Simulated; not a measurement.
# N on V(110): change of the work function, part 3 of 5

Aim: the work function of V(110) at several coverages of N (top site), and the dipole that each adsorbate carries.

Plane-wave DFT, LDA, built-in PAW (the session's first sound run).

So far, work function, upper face (eV): step 2 (the clean slab) 4.85; step 3 (37 atoms, coverage 0.111 ML, cell 3x3) 5.21.

## Step 4: The covered slab, k-mesh 6×6×1, coverage 0.25 ML

System of this step: V16N (N/V(110)). The cell holds 17 atoms: 16 V and 1 N. Cell: a = 5.231 Å, b = 5.231 Å, c = 26.217 Å, α = 90.0°, β = 90.0°, γ = 70.5°. Vacuum lies along c.

Another coverage, to see how the dipoles act on each other as their distance changes.

The input, input.yaml:

```yaml
crystal:
  lattice:
    - [4.2709249584, -3.02, 0.0]
    - [4.2709249584, 3.02, 0.0]
    - [0.0, 0.0, 26.2172987477]
  atoms:
    - { symbol: V, position: [0.0, 0.0, 0.343284794] }
    - { symbol: V, position: [0.25, 0.25, 0.4247372159] }
    - { symbol: V, position: [0.0, 0.0, 0.5005026324] }
    - { symbol: V, position: [0.25, 0.25, 0.571275435] }
    - { symbol: V, position: [0.0, 0.5, 0.343284794] }
    - { symbol: V, position: [0.25, 0.75, 0.4247372159] }
    - { symbol: V, position: [0.0, 0.5, 0.5005026324] }
    - { symbol: V, position: [0.25, 0.75, 0.571275435] }
    - { symbol: V, position: [0.5, 0.0, 0.343284794] }
    - { symbol: V, position: [0.75, 0.25, 0.4247372159] }
    - { symbol: V, position: [0.5, 0.0, 0.5005026324] }
    - { symbol: V, position: [0.75, 0.25, 0.571275435] }
    - { symbol: V, position: [0.5, 0.5, 0.343284794] }
    - { symbol: V, position: [0.75, 0.75, 0.4247372159] }
    - { symbol: V, position: [0.5, 0.5, 0.5005026324] }
    - { symbol: V, position: [0.75, 0.75, 0.571275435] }
    - { symbol: "N", position: [0.25, 0.25, 0.656715206] }
kpoints:
  mp_grid: { grid: [6, 6, 1] }
hamiltonian:
  xc: lda
scf:
  occupations: { method: fermi_dirac, width: 0.1 }
  convergence: { dr2_threshold: 1.0e-08 }
efield:
  axis: 3
  dipole_correction: true
  ramp_position: 0.97
  ramp_width: 0.06
relax:
  f_tol: 0.02
  max_steps: 60
  constraints: [{ sites: [0, 1, 4, 5, 8, 9, 12, 13] }]
output:
  bader: true
  dos: { projected: true, e_range: [-8, 4] }
  write_potential: true
  write_density: true
  volumetric_format: npy
  elf: true
```

On the command line:

```
> dft run input.yaml --threads 4 --pin off --max-ram 12288MiB --backend cpu --events-out ev --progress --plain --runs-dir out
```

Numbers of over 12 decimals in the logs are rounded to 6 here.

The program printed:

```text
[...]
Crystal: 17 atoms, lattice volume = 676.312 Å³
Basis set: ecut = 420 eV, 13171 PW (Γ)
Bands: 128, of which v1, the nominal top of the filled ones, is band 107 counted from 1 (106 counted from 0)
Symmetry: 4 space group operations
[...]
k-points: 13 of 36
[...]
SCF iter   1: F=—  HF=-46128.695689 eV  |F-HF|=—  |Δ(HF+E_count)|=         —  Δρ=1.86e-2  dr2=3.84e1  ethr=1.77e-3  p=-0.198 e·Å  D=-5.29e-2 V/Å  ΔV_dip=1.39 eV  dr2_dipole=1.43e1  V_vac-E_F(+/−)=6.62/5.23 eV  ⟨swp⟩=9.9  Hψ=8735  notcnv=0
[...]
SCF iter  10: F=-46128.373486 eV  HF=-46128.373486 eV  |F-HF|=5.35e-9  |Δ(HF+E_count)|=   1.48e-7  Δρ=7.28e-7  dr2=8.12e-9  ethr=4.69e-12  p=-0.260 e·Å  D=-6.96e-2 V/Å  ΔV_dip=1.82 eV  dr2_dipole=1.81e-9  V_vac-E_F(+/−)=6.84/5.02 eV  ⟨swp⟩=15.0  Hψ=12142  notcnv=0
SCF 1 converged in 10 iterations: F = -46128.373486 eV  dr2 = 8.12e-9
[...]
relax step   1: F+E_penalty+E_count = -46128.37348576 eV  Δ(F+E_penalty+E_count) = +0.000e0 eV  max|allowed force component| = 5.523e0 eV/Å  Δτ_max = 0.0000 Å  (10 SCF iters, accepted)
[...]
SCF iter  10: F=-46129.903339 eV  HF=-46129.903340 eV  |F-HF|=1.01e-9  |Δ(HF+E_count)|=   8.44e-8  Δρ=6.56e-7  dr2=5.50e-9  ethr=4.69e-12  p=-0.239 e·Å  D=-6.39e-2 V/Å  ΔV_dip=1.68 eV  dr2_dipole=5.82e-10  V_vac-E_F(+/−)=6.69/5.01 eV  ⟨swp⟩=12.1  Hψ=11427  notcnv=0
SCF 2 converged in 10 iterations: F = -46129.903339 eV  dr2 = 5.50e-9
[...]
relax step   2: F+E_penalty+E_count = -46129.90333950 eV  Δ(F+E_penalty+E_count) = -1.530e0 eV  max|allowed force component| = 5.696e0 eV/Å  Δτ_max = 0.1948 Å  (10 SCF iters, accepted)
[...]
SCF iter   1: F=—  HF=-46131.035034 eV  |F-HF|=—  |Δ(HF+E_count)|=         —  Δρ=1.05e-2  dr2=1.85e0  ethr=8.13e-4  p=-0.239 e·Å  D=-6.39e-2 V/Å  ΔV_dip=1.68 eV  dr2_dipole=2.44e-1  V_vac-E_F(+/−)=6.69/5.02 eV  ⟨swp⟩=2.2  Hψ=5365  notcnv=0
[...]
eigensolver tolerance schedule calibrated: the retry pair's looser diagonalisation under-reported the residual by θ = 0.06 (0.11/decade); ethr = c·dr2/N_el runs at the constant in force after the calibration composes with the one it found (an armed cap, an earlier calibration), c = 8.9e-2
[...]
SCF iter   2: F=—  HF=-46130.933565 eV  |F-HF|=—  |Δ(HF+E_count)|=   1.01e-1  Δρ=2.76e-3  dr2=8.46e-2  ethr=7.73e-4  p=-0.181 e·Å  D=-4.85e-2 V/Å  ΔV_dip=1.27 eV  dr2_dipole=3.03e-3  V_vac-E_F(+/−)=6.29/5.01 eV  ⟨swp⟩=3.2  Hψ=2603  notcnv=0
[...]
SCF iter  10: F=-46130.924379 eV  HF=-46130.924379 eV  |F-HF|=2.18e-11  |Δ(HF+E_count)|=   2.21e-8  Δρ=6.71e-7  dr2=5.09e-9  ethr=4.19e-12  p=-0.184 e·Å  D=-4.92e-2 V/Å  ΔV_dip=1.29 eV  dr2_dipole=5.87e-10  V_vac-E_F(+/−)=6.30/5.01 eV  ⟨swp⟩=12.1  Hψ=12109  notcnv=0
SCF 3 converged in 10 iterations: F = -46130.924379 eV  dr2 = 5.09e-9
relax step   3: F+E_penalty+E_count = -46130.92437910 eV  Δ(F+E_penalty+E_count) = -1.021e0 eV  max|allowed force component| = 3.973e0 eV/Å  Δτ_max = 0.1921 Å  (10 SCF iters, accepted)
[...]
relax step   4: F+E_penalty+E_count = -46131.12882488 eV  Δ(F+E_penalty+E_count) = -2.044e-1 eV  max|allowed force component| = 4.269e0 eV/Å  Δτ_max = 0.1948 Å  (11 SCF iters, accepted)
[...]
relax step   5: F+E_penalty+E_count = -46131.29037747 eV  Δ(F+E_penalty+E_count) = -1.616e-1 eV  max|allowed force component| = 1.016e0 eV/Å  Δτ_max = 0.2000 Å  (10 SCF iters, accepted)
[...]
relax step   6: F+E_penalty+E_count = -46131.33924117 eV  Δ(F+E_penalty+E_count) = -4.886e-2 eV  max|allowed force component| = 9.429e-2 eV/Å  Δτ_max = 0.0887 Å  (10 SCF iters, accepted)
[...]
relax step   7: F+E_penalty+E_count = -46131.34107488 eV  Δ(F+E_penalty+E_count) = -1.834e-3 eV  max|allowed force component| = 6.391e-2 eV/Å  Δτ_max = 0.0263 Å  (9 SCF iters, accepted)
SCF iter   1: F=—  HF=-46131.344470 eV  |F-HF|=—  |Δ(HF+E_count)|=         —  Δρ=1.57e-3  dr2=3.51e-2  ethr=2.68e-4  p=-0.092 e·Å  D=-2.47e-2 V/Å  ΔV_dip=0.65 eV  dr2_dipole=3.97e-3  V_vac-E_F(+/−)=5.66/5.01 eV  ⟨swp⟩=2.0  Hψ=2838  notcnv=0
[...]
SCF iter   9: F=-46131.342255 eV  HF=-46131.342255 eV  |F-HF|=1.16e-10  |Δ(HF+E_count)|=   1.88e-8  Δρ=3.05e-7  dr2=9.87e-10  ethr=4.69e-12  p=-0.096 e·Å  D=-2.58e-2 V/Å  ΔV_dip=0.68 eV  dr2_dipole=4.08e-11  V_vac-E_F(+/−)=5.69/5.01 eV  ⟨swp⟩=10.2  Hψ=11126  notcnv=0
SCF 8 converged in 9 iterations: F = -46131.342255 eV  dr2 = 9.87e-10
relax step   8: F+E_penalty+E_count = -46131.34225473 eV  Δ(F+E_penalty+E_count) = -1.180e-3 eV  max|allowed force component| = 4.624e-3 eV/Å  Δτ_max = 0.0135 Å  (9 SCF iters, accepted)
[...]
SCF converged after 9 iterations
Free energy (F): -46131.342255 eV
[...]
Internal energy: -46130.491171 eV  (E = F + TS)
E sigma→0 (E₀):  -46130.916713 eV
Entropy (-TS):   -0.851084 eV (-50.064 meV/atom)
Fermi energy:    1.811283 eV
Dipole field:    D = -0.025793 V/Å  (p = -0.096404 e·Å, saw-weighted, corrected)
Work function:   Φ+ = 5.6863 eV   Φ− = 5.0101 eV
[...]
--- Forces (eV/Å), atoms counted from 1 ---
  atom   1  V      0.04325585     0.00000000     0.97173926
  atom   2  V      0.00000000     0.00000000    -0.72133196
  atom   3  V      0.00145927     0.00000000     0.00235421
  atom   4  V      0.00000000     0.00000000    -0.00261451
  atom   5  V      0.00000000     0.03484145     0.99771636
  atom   6  V      0.00000000     0.00000000    -0.95139056
  atom   7  V      0.00000000    -0.00462389    -0.00237303
  atom   8  V      0.00000000     0.00000000     0.00131971
  atom   9  V      0.00000000    -0.03484145     0.99771636
  atom  10  V      0.00000000     0.00000000    -0.95139056
  atom  11  V      0.00000000     0.00462389    -0.00237303
  atom  12  V      0.00000000     0.00000000     0.00131971
  atom  13  V     -0.04325585     0.00000000     0.97173926
  atom  14  V      0.00000000     0.00000000    -1.31140997
  atom  15  V     -0.00145927     0.00000000     0.00235421
  atom  16  V      0.00000000     0.00000000    -0.00306308
  atom  17  N      0.00000000     0.00000000    -0.00100678
  max |Σ_I F_I| component: 6.94e-4 eV/Å
--- Band table (eV; the first three rows and the last of 13) ---
  k-point 0: bands = [... 103 lower, 1.9493, 2.0282, 2.1204, 2.1745, 2.2148, 2.3987, 2.5222, 2.9927, ... 17 higher]
  k-point 1: bands = [... 103 lower, 1.8248, 1.9034, 1.9305, 2.0769, 2.2005, 2.3063, 2.4076, 2.5402, ... 17 higher]
  k-point 2: bands = [... 103 lower, 1.5663, 1.6138, 1.6865, 1.7755, 1.8058, 1.8831, 1.9022, 2.0662, ... 17 higher]
  k-point 12: bands = [... 103 lower, 1.7635, 1.8001, 1.8978, 1.9660, 1.9987, 2.0109, 2.0382, 2.0864, ... 17 higher]
--- Relaxed structure (8 steps of the walk, 8 accepted, 0 SCFs on fresh bases) ---
  F+E_penalty+E_count = -46131.34225473 eV   max|allowed force component| = 4.624e-3 eV/Å
  atoms:
    - { symbol: V, position: [0.0, 0.0, 0.343284794] }
    - { symbol: V, position: [0.25, 0.25, 0.4247372159] }
    - { symbol: V, position: [-0.000251416, -0.000251416, 0.501906] }
    - { symbol: V, position: [0.25, 0.25, 0.570242] }
    - { symbol: V, position: [0.0, 0.5, 0.343284794] }
    - { symbol: V, position: [0.250000, 0.75, 0.4247372159] }
    - { symbol: V, position: [-0.014426, 0.514426, 0.498864] }
    - { symbol: V, position: [0.250000, 0.75, 0.574897] }
    - { symbol: V, position: [0.5, 0.0, 0.343284794] }
    - { symbol: V, position: [0.75, 0.250000, 0.4247372159] }
    - { symbol: V, position: [0.514426, -0.014426, 0.498864] }
    - { symbol: V, position: [0.75, 0.250000, 0.574897] }
    - { symbol: V, position: [0.5, 0.5, 0.343284794] }
    - { symbol: V, position: [0.75, 0.75, 0.4247372159] }
    - { symbol: V, position: [0.500251, 0.500251, 0.501906] }
    - { symbol: V, position: [0.75, 0.75, 0.571523] }
    - { symbol: N, position: [0.25, 0.25, 0.632282] }
--- Bader charges: 17 sites ---
  site symbol  charge [e]  shift [e]
     0      V     -0.0798     0.0000
     1      V      0.0739     0.0000
     2      V      0.0762     0.0002
     3      V      0.4661     0.0052
     4      V     -0.0703     0.0001
     5      V      0.0748     0.0002
     6      V      0.0392     0.0000
     7      V      0.1216     0.0007
     8      V     -0.0703     0.0001
     9      V      0.0748     0.0002
    10      V      0.0392     0.0000
    11      V      0.1217     0.0007
    12      V     -0.0798     0.0000
    13      V      0.0480     0.0004
    14      V      0.0762     0.0002
    15      V      0.0577     0.0010
    16      N     -0.9689     0.0049
  estimated error of the sums over rays = 8.5e-4 e
```

It took 6 min on 4 threads of Arm Neoverse V1, shared host; peak memory 2.4 GiB; 23 min of CPU time.

Step by step:

```
step  energy less that of the first step (eV)  largest force component (eV/Å)
   1                                   0.0000                          5.5228
   2                                  -1.5299                          5.6963
   3                                  -2.5509                          3.9733
   4                                  -2.7553                          4.2691
   5                                  -2.9169                          1.0156
   6                                  -2.9658                          0.0943
   7                                  -2.9676                          0.0639
   8                                  -2.9688                          0.0046
```

Forces are held to the 4 operations that the run works with; a distortion that breaks them can't arise in this run.

The atoms that moved most (Å):

```
atom      dx      dy      dz  length
 N17   0.000   0.000  -0.641   0.641
 V11   0.000  -0.087  -0.043   0.097
  V7   0.000   0.087  -0.043   0.097
 V12   0.000   0.000   0.095   0.095
  V8   0.000   0.000   0.095   0.095
 V15   0.002   0.000   0.037   0.037
  V3  -0.002   0.000   0.037   0.037
  V4   0.000   0.000  -0.027   0.027
```

Final coordinates:

```xyz
17
Lattice="4.2709 -3.0200 0.0000 4.2709 3.0200 0.0000 0.0000 0.0000 26.2173" Properties=species:S:1:pos:R:3
V     0.0000    0.0000    9.0000
V     2.1355    0.0000   11.1355
V    -0.0021    0.0000   13.1586
V     2.1355    0.0000   14.9502
V     2.1355    1.5100    9.0000
V     4.2709    1.5100   11.1355
V     2.1355    1.5971   13.0789
V     4.2709    1.5100   15.0723
V     2.1355   -1.5100    9.0000
V     4.2709   -1.5100   11.1355
V     2.1355   -1.5971   13.0789
V     4.2709   -1.5100   15.0723
V     4.2709    0.0000    9.0000
V     6.4064    0.0000   11.1355
V     4.2731    0.0000   13.1586
V     6.4064    0.0000   14.9838
N     2.1355    0.0000   16.5767
```

This step gave:

- energy at zero smearing: -46130.9167 eV
- work function, upper face: 5.686 eV
- work function, lower face: 5.010 eV
- dipole along the normal: -0.09640 e·Å
- step between the vacuum levels: 0.6762 eV

The density of states has structure finer than the step of the table below, so its rows give means over 0.25 eV, whole bins alone (the curve runs from -8 to 1.23 eV). Peaks (eV: height): -3.190: 36.0, -1.230: 36.3, -1.170: 57.2, -1.080: 46.9, -0.840: 37.4, -0.660: 39.5, -0.330: 38.8.

Density of states against energy, zero at the Fermi level; means over each step:

energy (eV), density of states (states/eV a cell) and a bar:
```
    -6.50        0.0 
    -6.25        0.0 
    -6.00        0.8 #
    -5.75        0.9 #
    -5.50        1.0 #
    -5.25        1.0 #
    -5.00        1.2 #
    -4.75        2.6 ##
    -4.50        2.6 ##
    -4.25        2.6 ##
    -4.00        1.9 ##
    -3.75        5.8 ######
    -3.50        8.6 ########
    -3.25       13.3 #############
    -3.00       18.1 #################
    -2.75       16.6 ################
    -2.50       20.8 ####################
    -2.25       23.0 ######################
    -2.00       19.7 ###################
    -1.75       17.4 #################
    -1.50       11.8 ###########
    -1.25       28.1 ###########################
    -1.00       30.1 #############################
    -0.75       30.8 #############################
    -0.50       31.4 ##############################
    -0.25       31.4 ##############################
     0.00       26.0 #########################
     0.25       19.9 ###################
     0.50       14.5 ##############
     0.75       15.3 ###############
     1.00       16.2 ###############
```

Projected DOS per atom over height of the atomic layer and energy from the Fermi level. Layers: V4 V4 V4 V4 N from below.

Ten even steps from '0' (0.00 states/eV) to '9' (2.70 states/eV), each cell a mean:
```
52240
42240
53351
85471
95551
77651
33421
33345
45543
14434
12349
01122
00000
00000
00000
00000
00000
00000
00000
00000
00000
00000
```
Columns: height of the atomic layer (Å) from 9 to 16.6 (not evenly spaced); rows upwards: energy from the Fermi level (eV) from -7.96 to 1.25.

ELF in the ca plane at fractional y = 0.250, with atoms of V and N within 0.2 Å of it. It is the smooth field of the valence electrons, not physical close to the nuclei.

Values, 8 rows by 16 columns, each cell a mean:
```
0.38 0.29 0.32 0.29 0.34 0.29 0.36 0.30 0.11 0.09 0.02 0.00 0.00 0.00 0.00 0.00
0.52 0.40 0.32 0.72 0.33 0.42 0.36 0.72 0.21 0.02 0.00 0.00 0.00 0.00 0.00 0.00
0.48 0.36 0.29 0.64 0.31 0.37 0.33 0.65 0.16 0.02 0.00 0.00 0.00 0.00 0.00 0.00
0.34 0.28 0.37 0.22 0.40 0.27 0.41 0.23 0.18 0.18 0.06 0.01 0.00 0.00 0.00 0.00
0.37 0.29 0.32 0.29 0.34 0.33 0.31 0.27 0.52 0.68 0.33 0.04 0.00 0.00 0.00 0.00
0.51 0.40 0.32 0.72 0.33 0.44 0.37 0.68 0.54 0.78 0.59 0.08 0.00 0.00 0.00 0.00
0.47 0.36 0.29 0.64 0.31 0.40 0.31 0.60 0.58 0.80 0.54 0.07 0.00 0.00 0.00 0.00
0.34 0.28 0.37 0.23 0.40 0.30 0.38 0.22 0.44 0.54 0.23 0.03 0.00 0.00 0.00 0.00
```
Columns run along c (16.0 Å, from fractional 0.30 to 0.91 of the cell), rows up along a (5.2 Å). Atoms in or near the plane, at fractional coordinates: V at (0.42, 0.25), V at (0.57, 0.25), V at (0.42, 0.75), V at (0.57, 0.75), N at (0.63, 0.25).

Valence density in the ca plane at fractional y = 0.250, with atoms of V and N within 0.2 Å of it. It is the smooth field of the valence electrons, not physical close to the nuclei.

Values in units of 1e0 e/Å³, 8 rows by 16 columns, each cell a mean:
```
0.1 0.3 0.3 1.0 0.3 0.3 0.3 1.0 0.1 0.0 0.0 0.0 0.0 0.0 0.0 0.0
0.1 0.2 0.8 8.9 0.9 0.3 1.0 8.9 0.6 0.0 0.0 0.0 0.0 0.0 0.0 0.0
0.1 0.2 0.6 6.1 0.7 0.3 0.7 6.1 0.5 0.0 0.0 0.0 0.0 0.0 0.0 0.0
0.1 0.3 0.2 0.4 0.3 0.3 0.3 0.4 0.1 0.0 0.0 0.0 0.0 0.0 0.0 0.0
0.1 0.3 0.3 0.9 0.3 0.3 0.4 0.9 0.5 0.3 0.0 0.0 0.0 0.0 0.0 0.0
0.1 0.2 0.8 9.0 0.9 0.2 1.7 8.6 2.3 1.7 0.1 0.0 0.0 0.0 0.0 0.0
0.1 0.2 0.6 6.1 0.7 0.2 1.2 5.8 1.7 1.3 0.0 0.0 0.0 0.0 0.0 0.0
0.1 0.3 0.2 0.5 0.3 0.3 0.3 0.4 0.3 0.2 0.0 0.0 0.0 0.0 0.0 0.0
```
Columns run along c (16.0 Å, from fractional 0.30 to 0.91 of the cell), rows up along a (5.2 Å). Atoms in or near the plane, at fractional coordinates: V at (0.42, 0.25), V at (0.57, 0.25), V at (0.42, 0.75), V at (0.57, 0.75), N at (0.63, 0.25).

Electrostatic potential energy in the ca plane at fractional y = 0.250, with atoms of V and N within 0.2 Å of it. With pseudopotentials it is smooth inside the atoms' cores, unlike the true potential.

Ten even steps from '0' (-30 eV) to '9' (8 eV), each cell a mean:
```
98878888766888878887667899999999999999999999
98888886201478888851014789999999999999999999
99888873010168888720101689999999999999999999
99888872021068888710201689999999999999999999
99888884000278888730003789999999999999999999
98878887534688888874346899999999999999999999
98877888777888878887778999999999999999999999
98878888766888888876578899999999999999999999
98888886201478888741026645899999999999999999
99888873010168888610103100599999999999999999
99888872021068888501202000499999999999999999
99888884000278888620004302799999999999999999
98878887534688888863357888999999999999999999
98877888877888878887778999999999999999999999
```
Columns run along c (16.0 Å, from fractional 0.30 to 0.91 of the cell; values clipped at the 3rd and 97th percentile), rows up along a (5.2 Å). Atoms in or near the plane, at fractional coordinates: V at (0.42, 0.25), V at (0.57, 0.25), V at (0.42, 0.75), V at (0.57, 0.75), N at (0.63, 0.25).

The relaxation took 8 steps and lowered the energy by 3.0 eV; the largest force on the free atoms ends at 0.0046 eV/Å.

By hand: a sheet of dipoles makes a step −p/(ε₀A) in the electron's potential. With e/ε₀ = 180.95 V·Å, p = -0.09640 e·Å and A = 25.80 Å², that is −180.95 × (-0.09640) / 25.80 = +0.676 eV, and the two vacuum levels of the run differ by +0.676 eV.

The covered face has 5.69 eV, +0.83 eV against the clean one; the bare back face has moved by -0.01 eV, a measure of how thin the slab is.

(Part 3 of 5 ends here.)

[Logs are printed without paths, hosts, clocks, repeated set-up lines and the standing remarks that a program may print on its own settings, such as how far it seeks lower states.]

[Hosts, paths, dates, database ids (printed as entryN), source tags and the programs' standing remarks are cut or masked in the printed files.]

[Maps of the electrostatic potential energy from the program leave out the sawtooth potential of an applied field or a dipole correction, so their vacuum need not be flat; planar profiles and work functions include it.]

[The density of states shown here was stored with 400 of the rows of the run's finer table, so its peaks can read low, often by over a quarter, or be missed, and its means over a window can be off by a tenth or more.]
